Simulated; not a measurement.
## Simulated STM of Hf(0001)-(2x2)-Cu surface alloy: cost of one run

Plane-wave DFT, PBE, built-in PAW; Tersoff-Hamann images. The cell holds 16 atoms.

File input.yaml:

```yaml
crystal:
  lattice:
    - [6.4, 0.0, 0.0]
    - [3.2, 5.5425625842, 0.0]
    - [0.0, 0.0, 24.8936]
  atoms:
    - { symbol: Hf, position: [0.3333333333, 0.3333333333, 0.3414532249] }
    - { symbol: Hf, position: [0.3333333333, 0.8333333333, 0.3414532249] }
    - { symbol: Hf, position: [0.8333333333, 0.3333333333, 0.3414532249] }
[... 7 atom lines left out ...]
    - { symbol: Hf, position: [0.8310528568, 0.3344735716, 0.5486613154] }
    - { symbol: Hf, position: [0.8333333333, 0.8333333333, 0.5458633563] }
    - { symbol: Hf, position: [-0.0033858099, -0.0033858099, 0.6428003142] }
    - { symbol: Hf, position: [-0.0033858099, 0.5067716198, 0.6428003142] }
    - { symbol: Hf, position: [0.5067716198, -0.0033858099, 0.6428003142] }
    - { symbol: Cu, position: [0.5, 0.5, 0.6361162386] }
kpoints:
  mp_grid: { grid: [3, 3, 1] }
hamiltonian:
  xc: pbe
scf:
  occupations: { method: fermi_dirac, width: 0.05 }
  convergence: { dr2_threshold: 1.0e-09 }
  n_extra_bands: 31
efield:
  axis: 3
  dipole_correction: true
  ramp_position: 0.97
  ramp_width: 0.06
output:
  band_densities: [{ e_range: [-0.4, 0] }, { e_range: [0, 0.4] }]
  write_potential: true
  write_density: true
  volumetric_format: npy
```

Launch:

```bash
dft run input.yaml --threads 4 --pin off --max-ram 12288MiB --backend cpu --events-out ev --progress --plain --runs-dir out
```

The cutoff in use is 420 eV. For reference, a run of the same kind (16 atoms, 19 k-points, 236 bands and 17,363 plane waves; 14 SCF cycles) took 4.3 min and 6.4 GiB on the same hardware.

What time and memory should one allow on 4 threads of Arm Neoverse V1, shared host?

A cutoff of 420 eV is a sphere of radius 10.5 Å⁻¹, so a cell of 883 Å³ holds about V·G³/6π² = 17,257 plane waves. At two electrons a band, the 409 electrons need 205 bands, and 31 more are carried. Symmetry cuts the 3×3×1 mesh from 9 to 3 points. The run has 3 k-points, 236 bands and 17,363 plane waves. Taking the work of a cycle as k-points × spins × bands × plane waves, that is 0.16 times the reference, or 40 s at the reference's 14 cycles. The run needed 15 SCF cycles, which makes it about 43 s. One copy of the wavefunctions takes 0.18 GiB at 16 bytes a coefficient, against 1.2 GiB in the reference; grids, projectors and work arrays come on top. Measured: about 39 s, with a peak of 2.8 GiB. The estimate holds within 25 %.

[Logs are printed without paths, hosts, clocks, repeated set-up lines and the standing remarks that a program may print on its own settings, such as how far it seeks lower states.]

[Hosts, paths, dates, database ids (printed as entryN), source tags and the programs' standing remarks are cut or masked in the printed files.]
